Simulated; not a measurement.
Entries from a set of simulations; values are calculated unless marked as measured.

### A ladder of settings on random alloy of the zinc-blende GaP-InP line, x = 0.75 (64 atoms)

The cell holds 64 atoms: 8 Ga, 32 P and 24 In. Cell: a = 11.695 Å, b = 11.695 Å, c = 11.695 Å, α = 90.0°, β = 90.0°, γ = 90.0°. It derives from GaP and InP. zinc-blende GaP-InP: 64 atoms, 24 of 32 Ga sites given to In at random, cell and internal coordinates interpolated linearly between the end members (Vegard's rule); not relaxed, displaced by a Gaussian of 0.02 A. Lattice constants are starting values near those of PBE.

| Property | Result |
| --- | --- |
| method | Kohn-Sham DFT, PBE, PAW (set soft_2), plane waves (and 3 further levels or steps) |
| program | unnamed code |
| settings of one run | cutoff 420 eV, 1×1×1 k-mesh, Fermi-Dirac occupations, smearing width 0.05 eV, threads 4, repeats 1×1×1, PAW set soft 2 |
| cost | 7 runs, 6 min in all on 4 threads of Arm Neoverse V2, shared host (the runs of this entry) |
| notes | One k-point samples the zone, so gaps and level spacings can miss the band edges. At 64 atoms the run with support functions medium takes roughly 9.6 times the time of plane waves (whose run also made extra analyses, so the like-for-like ratio is larger), in 18 SCF cycles against 8. The geometry was built by rule, was displaced at random and isn’t relaxed at this level: its force components are 0.47 eV/Å r.m.s. The host structure and its lattice constant were typed by rule, without a check against the phase diagram. |
| free energy per atom | -2950.0809 eV/atom |
| density | 4.469 g/cm³ |
| pressure | 0.7986 GPa |
| r.m.s. force component | 0.4703 eV/Å |
| spacing of highest filled and lowest empty level | 0.5644 eV |
| wall time of the 7 DFT runs | 6 min |

No finished run tests a higher cutoff or a denser k-mesh on its own, so convergence there is open. Of the numerical variants, basis.xc_grid = 1 (0.018 %) and support functions medium (0.053 %) stay within 1 % of the reference; cutoff 200 eV (5.9 %) lies over 1 %. Among the changes of functional, dispersion, potentials or spin set against this reference, rPW86 exchange with PBE correlation+rVV10 moves the forces most, by 11 meV/Å r.m.s. (2.4 %).

[Hosts, paths, dates, database ids (printed as entryN), source tags and the programs' standing remarks are cut or masked in the printed files.]
